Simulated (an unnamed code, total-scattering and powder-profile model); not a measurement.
# Reading a pair distribution function

The sample is crystalline AlSn3B4. Simulated PDF in the usual small-box form: Gaussian pair peaks weighted by bi bj/⟨b⟩² (atomic numbers for X-rays), the baseline −4πρ₀r, resolution damping and a Fourier cut at Qmax. Settings: X-ray weights (bi = Z), Uiso Sn 0.0037, Al 0.0053, B 0.0061 Å², Qmax 25 Å⁻¹, Qdamp 0.03 Å⁻¹, Qbroad 0.02 Å⁻¹, δ₂ 0 Å², r up to 10.0 Å.

```text
 0.90  -0.62   1.05  -0.74   1.20  -0.86   1.35  -0.92
 1.50  -1.10   1.65  -1.13   1.80  -1.29   1.95  -1.37
 2.10  -0.79   2.25   0.91   2.40  -0.36   2.55  -1.76
 2.70  -1.98   2.85  -1.84   3.00  -2.32   3.15  -2.07
 3.30  -2.27   3.45  -2.23   3.60  11.23   3.75  15.13
 3.90  -1.82   4.05  -2.45   4.20  -0.93   4.35   0.78
 4.50  -2.06   4.65  -3.25   4.80  -3.34   4.95  -3.48
 5.10   0.51   5.25   5.26   5.40  -2.81   5.55  -2.07
 5.70  -1.21   5.85  -3.18   6.00  -3.98   6.15  -4.14
 6.30  11.12   6.45  16.00   6.60  -2.82   6.75  -0.99
 6.90  -3.08   7.05  -4.76   7.20  -3.15   7.35   7.06
 7.50   0.99   7.65  -1.54   7.80  -2.46   7.95  -4.40
 8.10  -1.13   8.25  13.33   8.40  -0.06   8.55  -3.91
 8.70  -4.96   8.85  -5.51   9.00   0.40   9.15  -1.72
 9.30  -3.09   9.45  -4.21   9.60  -0.18   9.75  24.51
 9.90   6.46
```
(pairs of r in Å and G in Å⁻²)

**Question.** Assign the peaks at low r and give the coordination.

| maximum (Å) | G (Å⁻²) | heaviest pairs near it |
| --- | --- | --- |
| 2.28 | 1.0 | Sn–B 2.279 Å, 4 per Sn on average |
| 3.69 | 19.1 | Sn–Sn 3.690 Å, 8 per Sn on average; Sn–Al 3.690 Å, 4 per Sn on average |

Weights bi bj/⟨b⟩² an atom pair: Sn–Sn 4.78, Sn–Al 1.24, Sn–B 0.48, Al–Al 0.32, Al–B 0.12, B–B 0.05.

Further pairs under 3.3 Å, not among the heaviest above: Al–B 2.204 Å, 4 per Al.

Below the shortest distance G follows −4πρ₀r with ρ₀ = 0.0563 Å⁻³, a slope of -0.707 Å⁻³. The cut at Qmax adds ripples of period 2π/Qmax = 0.25 Å.

The structure:

Space group P-43m (no. 215), a = 5.2184 Å.

| site | atom | x | y | z |
| --- | --- | --- | --- | --- |
| 3c | Sn | 0 | 1/2 | 1/2 |
| 1a | Al | 0 | 0 | 0 |
| 4e | B | 0.2439 | 0.2439 | 0.2439 |

A made-up structure: cell and coordinates come from a r2SCAN relaxation of a made-up starting structure.

Measured cost: 41 s on 4 threads of Arm Neoverse V2, shared host (unnamed code, cell relaxation, r2SCAN, AlSn3B4, 8 atoms, k-mesh 6×6×6, cutoff 500 eV).

[Logs are printed without paths, hosts, clocks, repeated set-up lines and the standing remarks that a program may print on its own settings, such as how far it seeks lower states.]

[A formula made up here can match a known compound.]
